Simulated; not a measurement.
# Simulated STM of 2 layers of NaCl on Ag(100), part 2 of 3

Aim: Tersoff-Hamann images and vacuum spectra of 2 layers of NaCl on Ag(100).

Plane-wave DFT, PBE-D3(BJ), built-in PAW (the session's first sound run).

So far, work function, upper face (eV): step 2 (relaxing the slab) 3.48.

**3. Band densities for the images**

This step: plane-wave DFT, PBE-D3(BJ), built-in PAW; Tersoff-Hamann images.

In the Tersoff-Hamann model the current follows the density of the states between the Fermi level and the bias, at the tip's place. That density is a faint tail, so the mesh is dense, empty bands are added and converged tightly, and narrow windows give the spectrum.

Contents of input.yaml:

```yaml
crystal:
  lattice:
    - [3.98808225, 0.0, 0.0]
    - [0.0, 3.98808225, 0.0]
    - [0.0, 0.0, 28.555]
  atoms:
    - { symbol: Ag, position: [0.0, 0.5, 0.2976711609] }
    - { symbol: Ag, position: [0.5, 0.0, 0.2976711609] }
    - { symbol: Ag, position: [0.0, 0.0, 0.3692873402] }
    - { symbol: Ag, position: [0.5, 0.5, 0.3692873402] }
    - { symbol: Ag, position: [0.0, 0.5, 0.4430779768] }
    - { symbol: Ag, position: [0.5, 0.0, 0.4430779768] }
    - { symbol: Ag, position: [0.0, 0.0, 0.5139625959] }
    - { symbol: Ag, position: [0.5, 0.5, 0.5190950933] }
    - { symbol: Cl, position: [0.5, 0.5, 0.6213345418] }
    - { symbol: Na, position: [0.0, 0.0, 0.6227928912] }
    - { symbol: Cl, position: [0.0, 0.0, 0.7212150912] }
    - { symbol: Na, position: [0.5, 0.5, 0.7174137163] }
kpoints:
  mp_grid: { grid: [16, 16, 1] }
hamiltonian:
  xc: pbe
  dispersion: d3bj
scf:
  occupations: { method: fermi_dirac, width: 0.05 }
  convergence: { dr2_threshold: 1.0e-09 }
  n_extra_bands: 25
efield:
  axis: 3
  dipole_correction: true
  ramp_position: 0.97
  ramp_width: 0.06
output:
  band_densities:
    - { e_range: [-0.05, 0] }
    - { e_range: [-0.4, 0] }
    - { e_range: [-1.2, 0] }
    - { e_range: [0, 0.05] }
    - { e_range: [0, 0.4] }
    - { e_range: [0, 1.2] }
    - { e_range: [-2.0, -1.8] }
    - { e_range: [-1.8, -1.6] }
    - { e_range: [-1.6, -1.4] }
    - { e_range: [-1.4, -1.2] }
    - { e_range: [-1.2, -1.0] }
    - { e_range: [-1.0, -0.8] }
    - { e_range: [-0.8, -0.6] }
    - { e_range: [-0.6, -0.4] }
    - { e_range: [-0.4, -0.2] }
    - { e_range: [-0.2, 0.0] }
    - { e_range: [0.0, 0.2] }
    - { e_range: [0.2, 0.4] }
    - { e_range: [0.4, 0.6] }
    - { e_range: [0.6, 0.8] }
    - { e_range: [0.8, 1.0] }
    - { e_range: [1.0, 1.2] }
    - { e_range: [1.2, 1.4] }
    - { e_range: [1.4, 1.6] }
    - { e_range: [1.6, 1.8] }
    - { e_range: [1.8, 2.0] }
  band_residual_tolerance: 0.0001
  dos: { projected: true, e_range: [-5, 4] }
  write_potential: true
  write_density: true
  volumetric_format: npy
```

On the command line:

```sh
$ dft run input.yaml --threads 4 --pin off --max-ram 6144MiB --backend cpu --events-out ev --progress --plain --runs-dir out
```

Numbers of over 12 decimals in the logs are rounded to 6 here.

Log:

```text
[...]
Crystal: 12 atoms, lattice volume = 454.162 Å³
Basis set: ecut = 420 eV, 8927 PW (Γ)
Bands: 117, of which v1, the nominal top of the filled ones, is band 92 counted from 1 (91 counted from 0)
Symmetry: 8 space group operations
[...]
k-points: 45 of 256
[...]
SCF iter   1: F=—  HF=-65866.012447 eV  |F-HF|=—  |Δ(HF+E_count)|=         —  Δρ=1.13e-3  dr2=9.76e-2  ethr=1.77e-3  p=0.023 e·Å  D=9.13e-3 V/Å  ΔV_dip=-0.26 eV  dr2_dipole=5.80e-2  V_vac-E_F(+/−)=3.95/4.21 eV  ⟨swp⟩=6.4  Hψ=21186  notcnv=0  defer=479
[...]
SCF iter  10: F=-65866.010825 eV  HF=-65866.010825 eV  |F-HF|=3.06e-10  |Δ(HF+E_count)|=   2.58e-9  Δρ=1.78e-7  dr2=1.77e-10  ethr=1.00e-12  p=0.072 e·Å  D=2.88e-2 V/Å  ΔV_dip=-0.82 eV  dr2_dipole=2.04e-11  V_vac-E_F(+/−)=3.44/4.27 eV  ⟨swp⟩=18.8  Hψ=25553  notcnv=0
SCF 1 converged in 10 iterations: F = -65866.010825 eV  dr2 = 1.77e-10
[...]
WARN: The output density's exchange-correlation potential varies sharply where the density is thin. Do not read a vacuum level from v_tot or v_xc, or from such a field of the output density. On a cell that repeats whose density bears no net charge and no dipole along the vacuum's axis use v_es (v_loc + v_h of the components); under efield.dipole_correction with no amplitude use v_es + v_field, which holds any externa [...]
SCF converged after 10 iterations
Free energy (F): -65866.010825 eV
[...]
Internal energy: -65865.991640 eV  (E = F + TS)
E sigma→0 (E₀):  -65866.001233 eV
Entropy (-TS):   -0.019185 eV (-1.599 meV/atom)
Fermi energy:    4.175419 eV
Dipole field:    D = 0.028766 V/Å  (p = 0.072198 e·Å, saw-weighted, corrected)
Work function:   Φ+ = 3.4446 eV   Φ− = 4.2660 eV
[...]
--- Band table (eV; the first three rows and the last of 45) ---
  k-point 0: bands = [... 88 lower, 1.5774, 1.6935, 1.7709, 3.9101, 5.2099, 6.3572, 6.7833, 6.7833, ... 21 higher]
  k-point 1: bands = [... 88 lower, 1.6491, 1.7026, 1.7241, 3.9714, 5.2999, 6.4035, 6.4776, 6.8907, ... 21 higher]
  k-point 2: bands = [... 88 lower, 1.5308, 1.6013, 1.9312, 4.1459, 5.5521, 5.7368, 6.5509, 7.1953, ... 21 higher]
  k-point 44: bands = [... 88 lower, 3.7320, 3.8333, 3.8333, 3.9072, 4.2736, 4.2736, 4.3319, 4.3371, ... 21 higher]
--- Band densities, each state counted as filled ---
  window                                       electrons  max residual (eV)  cut levels
  e_range: [-0.05, 0]                           0.125000             2.9e-6           0
  e_range: [-0.4, 0]                            0.937500             2.9e-6           0
  e_range: [-1.2, 0]                            2.507812             2.9e-6           0
  e_range: [0, 0.05]                            0.109375             4.4e-6           0
  e_range: [0, 0.4]                             0.875000             3.5e-5           0
  e_range: [0, 1.2]                             3.007812             4.5e-5           0
  e_range: [-2, -1.8]                           0.437500             8.6e-7           0
  e_range: [-1.8, -1.6]                         0.343750             2.3e-6           0
  e_range: [-1.6, -1.4]                         0.406250             2.3e-6           0
  e_range: [-1.4, -1.2]                         0.343750             2.3e-6           0
  e_range: [-1.2, -1]                           0.437500             2.5e-6           0
  e_range: [-1, -0.8]                           0.468750             2.7e-6           0
  e_range: [-0.8, -0.6]                         0.281250             2.6e-6           0
  e_range: [-0.6, -0.4]                         0.382812             2.5e-6           0
  e_range: [-0.4, -0.2]                         0.531250             2.5e-6           0
  e_range: [-0.2, 0]                            0.406250             2.9e-6           0
  e_range: [0, 0.2]                             0.453125             3.5e-5           0
  e_range: [0.2, 0.4]                           0.421875             3.5e-5           0
  e_range: [0.4, 0.6]                           0.625000             4.0e-5           0
  e_range: [0.6, 0.8]                           0.625000             4.3e-5           0
  e_range: [0.8, 1]                             0.406250             4.5e-5           0
  e_range: [1, 1.2]                             0.476562             3.7e-5           0
  e_range: [1.2, 1.4]                           0.500000             5.0e-5           0
  e_range: [1.4, 1.6]                           0.531250             4.6e-5           0
  e_range: [1.6, 1.8]                           0.437500             3.6e-5           0
  e_range: [1.8, 2]                             0.562500             3.1e-5           0
```

Run time: 93 s. Hardware: 4 threads of AMD EPYC 7B13 (Zen 3), shared host; peak memory 3 GiB; 6 min of CPU time.

In the SCF lines HF is the Harris–Foulkes energy and dr2 the Hartree energy of the density residual, in eV; the loop may stop once dr2 is under the threshold and the program's other checks hold. Hψ counts applications of the Hamiltonian.

Numbers from this step:

```
energy at zero smearing        : -65866.0012 eV
work function, upper face      : 3.445 eV
work function, lower face      : 4.266 eV
dipole along the normal        : 0.07220 e·Å
decay constant at -0.05 V      : 0.9272 Å⁻¹
decay constant at -0.4 V       : 0.9355 Å⁻¹
decay constant at -1.2 V       : 0.9420 Å⁻¹
decay constant at +0.05 V      : 0.9257 Å⁻¹
decay constant at +0.4 V       : 0.9252 Å⁻¹
decay constant at +1.2 V       : 0.7701 Å⁻¹
step between the vacuum levels : -0.8214 eV
```

Tip height over the top atom over a1 and a2. Constant current at the density 1.248e-07 e/Å^3, sample bias +0.05 V.

Ten even steps from '0' (3.95 Å) to '9' (4.06 Å):
```
999988776544433444567788999
999988766544333344566788999
999887765544333344556778899
888877665443333334456677888
888776654433222233445667788
777766554332222223345566777
776665543322211222334556667
666554433221111112233445566
555544332211111111223344555
544443322111000011122334444
444433221110000001112233444
443332221100000000112223334
333332211100000000111223333
333332211100000000111223333
443332221100000000112223334
444433221110000001112233444
544443322111000011122334444
555544332211111111223344555
666554433221111112233445566
776665543322211222334556667
777766554332222223345566777
888776654433222233445667788
888877665443333334456677888
999887765544333344556778899
999988766544333344566788999
999988776544433444567788999
999988776554433445567788999
```
Columns: a1 from 0 to 0.963; rows upwards: a2 from 0 to 0.963.

Tip height over the top atom over a1 and a2. Constant current at the density 2.840e-07 e/Å^3, sample bias +0.4 V.

Ten even steps from '_' (3.94 Å) to '@' (4.07 Å):
```
@@@@@@@@%%%%####**++++====----====++++**####%%%%@@@@@@
@@@@@@@@%%%%##****++======----======++****##%%%%@@@@@@
@@@@@@%%%%####**++++====--------====++++**####%%%%@@@@
%%%%%%%%####****++====------------====++****####%%%%%%
%%%%%%####****++++==------::::------==++++****####%%%%
########****++++==----::::::::::::----==++++****######
####******++++==----::::::::::::::::----==++++******##
******++++++==----::::::........::::::----==++++++****
++++++++====----::::................::::----====++++++
++++======----::::......________......::::----======++
========----::::::....____________....::::::----======
======------::::....________________....::::------====
==--------::::::....________________....::::::--------
==--------::::::....________________....::::::--------
======------::::....________________....::::------====
========----::::::....____________....::::::----======
++++======----::::......________......::::----======++
++++++++====----::::................::::----====++++++
******++++++==----::::::........::::::----==++++++****
####******++++==----::::::::::::::::----==++++******##
########****++++==----::::::::::::----==++++****######
%%%%%%####****++++==------::::------==++++****####%%%%
%%%%%%%%####****++====------------====++****####%%%%%%
@@@@@@%%%%####**++++====--------====++++**####%%%%@@@@
@@@@@@@@%%%%##****++======----======++****##%%%%@@@@@@
@@@@@@@@%%%%####**++++====----====++++**####%%%%@@@@@@
@@@@@@@@%%%%####**++++============++++**####%%%%@@@@@@
```
Columns: a1 from 0 to 0.963; rows upwards: a2 from 0 to 0.963.

Tip height over the top atom over a1 and a2. Constant current at the density 2.043e-06 e/Å^3, sample bias +1.2 V.

Ten even steps from '0' (3.970 Å) to '9' (4.034 Å):
```
999998776544333344567789999
999988766544333344566788999
999887765443333334456778899
998877665443333334456677889
888776654433222233445667788
777766544332222223344566777
776665443322222222334456667
666554433222111122233445566
555444332211111111223344455
444443322111000011122334444
444333222110000001122233344
333332221100000000112223333
333332221100000000112223333
333332221100000000112223333
333332221100000000112223333
444333222110000001122233344
444443322111000011122334444
555444332211111111223344455
666554433222111122233445566
776665443322222222334456667
777766544332222223344566777
888776654433222233445667788
998877665443333334456677889
999887765443333334456778899
999988766544333344566788999
999998776544333344567789999
999998776544333344567789999
```
Columns: a1 from 0 to 0.963; rows upwards: a2 from 0 to 0.963.

Tip height over the top atom over a1 and a2. Constant current at the density 6.879e-08 e/Å^3, sample bias -0.05 V.

Ten even steps from '0' (3.955 Å) to '9' (4.050 Å):
```
999988766544333344566788999
999988766544333344566788999
999887765543333334556778899
888877665443333334456677888
888776654433222233445667788
777766554332222223345566777
766665543322222222334556666
666554433222111122233445566
555544332211111111223344555
444443322111000011122334444
444333222110000001122233344
433332221100000000112223333
333332221100000000112223333
333332221100000000112223333
433332221100000000112223333
444333222110000001122233344
444443322111000011122334444
555544332211111111223344555
666554433222111122233445566
766665543322222222334556666
777766554332222223345566777
888776654433222233445667788
888877665443333334456677888
999887765543333334556778899
999988766544333344566788999
999988766544333344566788999
999988776544433444567788999
```
Columns: a1 from 0 to 0.963; rows upwards: a2 from 0 to 0.963.

Density over a1 and a2. Constant height 4 Å over the top atom, sample bias +1.2 V.

Ten even steps from '0' (1.95 × 1e-6 e/Å³) to '9' (2.16 × 1e-6 e/Å³):
```
999988765544333344556788999
999988765543333334556788999
999887665443333334456678899
888877655433322333455677888
888776554433222233445567788
777665544332222223344556677
666655443322111122334455666
555554433221111112233445555
555444332211111111223344455
444433322111000011122333444
443333221110000001112233334
333332211100000000111223333
333322211100000000111222333
333322211100000000111222333
333332211100000000111223333
443333221110000001112233334
444433322111000011122333444
555444332211111111223344455
555554433221111112233445555
666655443322111122334455666
777665544332222223344556677
888776554433222233445567788
888877655433322333455677888
999887665443333334456678899
999988765543333334556788999
999988765544333344556788999
999988765544333344556788999
```
Columns: a1 from 0 to 0.963; rows upwards: a2 from 0 to 0.963.

The local density of states 4 A over the top atom by energy, zero at the Fermi level; values in e/(Å³ eV):

```csv
energy (eV),mean over the cell,over Cl (atom 11),over Na (atom 12)
-1.90,9.5e-8,1.5e-7,5.8e-8
-1.70,3.2e-8,5.8e-8,1.4e-8
-1.50,1.6e-8,3.1e-8,6.7e-9
-1.30,5.9e-9,1.3e-8,5.2e-10
-1.10,1.2e-8,2.5e-8,2.8e-9
-0.90,5.1e-9,3.9e-9,5.7e-9
-0.70,2.8e-9,4.6e-9,1.5e-9
-0.50,5.8e-9,7.6e-9,3.8e-9
-0.30,6.2e-7,6.7e-7,5.8e-7
-0.10,7.8e-7,8.5e-7,7.2e-7
-0.03,1.4e-6,1.5e-6,1.3e-6
0.03,2.5e-6,2.8e-6,2.3e-6
0.10,8.6e-7,9.7e-7,7.8e-7
0.30,5.6e-7,6.5e-7,4.9e-7
0.50,3.7e-7,4.5e-7,3.0e-7
0.70,4.1e-7,5.2e-7,3.3e-7
0.90,1.2e-7,1.8e-7,7.7e-8
1.10,7.9e-6,8.0e-6,7.8e-6
1.30,1.3e-5,1.3e-5,1.3e-5
1.50,1.3e-5,1.4e-5,1.3e-5
1.70,1.3e-5,1.4e-5,1.3e-5
1.90,1.3e-5,1.3e-5,1.3e-5
```

States from -1.2 to 0 eV. Table of planar mean of the window's density by height over the top atom:

```csv
height over the top atom (Å),planar mean of the window's density (e/Å³)
1.50,2.0e-5
1.75,1.4e-5
2.00,9.4e-6
2.25,6.3e-6
2.50,4.2e-6
2.75,2.8e-6
3.00,1.8e-6
3.25,1.1e-6
3.50,7.2e-7
3.75,4.6e-7
4.00,2.8e-7
4.25,1.8e-7
4.50,1.1e-7
4.75,6.7e-8
5.00,4.1e-8
5.25,2.5e-8
5.50,1.5e-8
5.75,9.0e-9
6.00,5.3e-9
6.25,2.9e-9
6.50,1.5e-9
```

Projected DOS per atom over height of the atomic layer and energy from the Fermi level. Layers: Ag2 Ag2 Ag2 Ag2 NaCl NaCl from below.

Values in states/eV, 22 rows by 6 columns, each cell a mean:
```
0.23 0.14 0.12 0.18 0.09 0.31
0.33 0.15 0.13 0.20 0.09 0.29
0.10 0.09 0.10 0.12 0.07 0.21
0.08 0.08 0.09 0.12 0.08 0.17
0.16 0.19 0.18 0.14 0.10 0.09
0.11 0.13 0.12 0.10 0.06 0.02
0.17 0.20 0.19 0.14 0.09 0.01
0.18 0.19 0.18 0.16 0.04 0.00
0.21 0.21 0.19 0.19 0.04 0.00
0.25 0.20 0.22 0.23 0.06 0.00
0.26 0.19 0.19 0.25 0.03 0.00
0.21 0.17 0.17 0.20 0.02 0.00
0.25 0.20 0.19 0.24 0.03 0.00
0.25 0.21 0.20 0.24 0.04 0.00
0.26 0.21 0.20 0.25 0.05 0.00
0.34 0.21 0.20 0.27 0.05 0.00
1.14 1.00 1.00 1.08 0.15 0.02
3.91 3.67 3.50 3.57 0.55 0.44
4.07 2.62 2.67 3.47 1.45 3.37
3.84 2.28 2.69 3.87 1.45 1.93
3.45 2.61 2.91 3.53 1.13 0.88
2.57 2.74 2.71 2.79 2.02 0.63
```
Columns: height of the atomic layer (Å) from 8.5 to 20.5 (not evenly spaced); rows upwards: energy from the Fermi level (eV) from -4.97 to 3.92.

Band density in the ca plane at fractional y = 0.000, with atoms of Ag and Na and Cl within 0.2 Å of it.

Ten steps, logarithmic in the rise over the least value, from '0' (0.00 × 1e-3 Å⁻³) to '9' (6.23 × 1e-3 Å⁻³), each cell a mean:
```
56886566554357766654222000002200000000000000
55665566655434556554210000000100000000000000
55555555665544555543210000000000000000000000
45555556865444455443210000000000000000000000
34455568986444455432100000000000000000000000
44555557975444455432110000000000000000000000
45555555665544555543210000000000000000000000
55555555665444455543210000000000000000000000
55775566555346656654211000001100000000000000
57997555554368866654233100012200000000000000
```
Columns run along c (16.0 Å, from fractional 0.34 to 0.90 of the cell), rows up along a (4.0 Å). Atoms in or near the plane, at fractional coordinates: Ag at (0.37, 0.00), Ag at (0.44, 0.50), Ag at (0.51, 0.00), Na at (0.62, 0.00), Cl at (0.72, 0.00).

Band density in the ca plane at fractional y = 0.000, with atoms of Ag and Na and Cl within 0.2 Å of it.

Ten steps, logarithmic in the rise over the least value, from '0' (0.00 × 1e-2 Å⁻³) to '9' (4.31 × 1e-2 Å⁻³), each cell a mean:
```
57886655544358866654222000001100000000000000
55665555554445656654210000000000000000000000
55555555555555565543210000000000000000000000
44555557875555555432100000000000000000000000
44555568996455555432100000000000000000000000
44555568986455555432100000000000000000000000
45555555665555555543100000000000000000000000
55555555555445566543210000000000000000000000
56776555554446756654211000001100000000000000
57997665544368966654223100001100000000000000
```
Columns run along c (16.0 Å, from fractional 0.34 to 0.90 of the cell), rows up along a (4.0 Å). Atoms in or near the plane, at fractional coordinates: Ag at (0.37, 0.00), Ag at (0.44, 0.50), Ag at (0.51, 0.00), Na at (0.62, 0.00), Cl at (0.72, 0.00).

Band density in the ca plane at fractional y = 0.000, with atoms of Ag and Na and Cl within 0.2 Å of it.

Values in units of 1e-2 Å⁻³, 6 rows by 16 columns, each cell a mean:
```
1.3 1.4 5.5 1.7 1.2 0.9 4.0 1.9 0.7 0.1 0.0 0.0 0.0 0.0 0.0 0.0
1.7 1.1 1.4 1.5 1.8 1.2 1.6 1.5 0.4 0.0 0.0 0.0 0.0 0.0 0.0 0.0
6.3 1.1 1.2 1.6 8.0 1.7 1.3 1.0 0.3 0.0 0.0 0.0 0.0 0.0 0.0 0.0
4.3 1.0 1.2 1.5 5.6 1.5 1.4 1.1 0.3 0.0 0.0 0.0 0.0 0.0 0.0 0.0
1.5 1.1 1.8 1.5 1.4 1.1 1.7 1.6 0.5 0.0 0.0 0.0 0.0 0.0 0.0 0.0
1.3 1.4 7.9 1.7 1.2 0.9 5.9 2.0 0.7 0.1 0.0 0.0 0.0 0.0 0.0 0.0
```
Columns run along c (16.0 Å, from fractional 0.29 to 0.85 of the cell), rows up along a (4.0 Å). Atoms in or near the plane, at fractional coordinates: Ag at (0.30, 0.50), Ag at (0.37, 0.00), Ag at (0.44, 0.50), Ag at (0.51, 0.00), Na at (0.62, 0.00), Cl at (0.72, 0.00).

By hand: a state at energy E under a flat barrier decays with κ = 0.512 √(barrier in eV) Å⁻¹. For the window at +0.05 V the mean barrier is 3.44 − (+0.03) = 3.42 eV, so κ = 0.95 Å⁻¹ for states at the zone centre; the fit gives 0.93 Å⁻¹. It is smaller, as where the barrier has not reached its full height so near the surface.

Over the biases and setpoints the corrugation runs from 0.064 to 0.33 Å.

(Part 2 of 3 ends here.)

[Logs are printed without paths, hosts, clocks, repeated set-up lines and the standing remarks that a program may print on its own settings, such as how far it seeks lower states.]

[Hosts, paths, dates, database ids (printed as entryN), source tags and the programs' standing remarks are cut or masked in the printed files.]
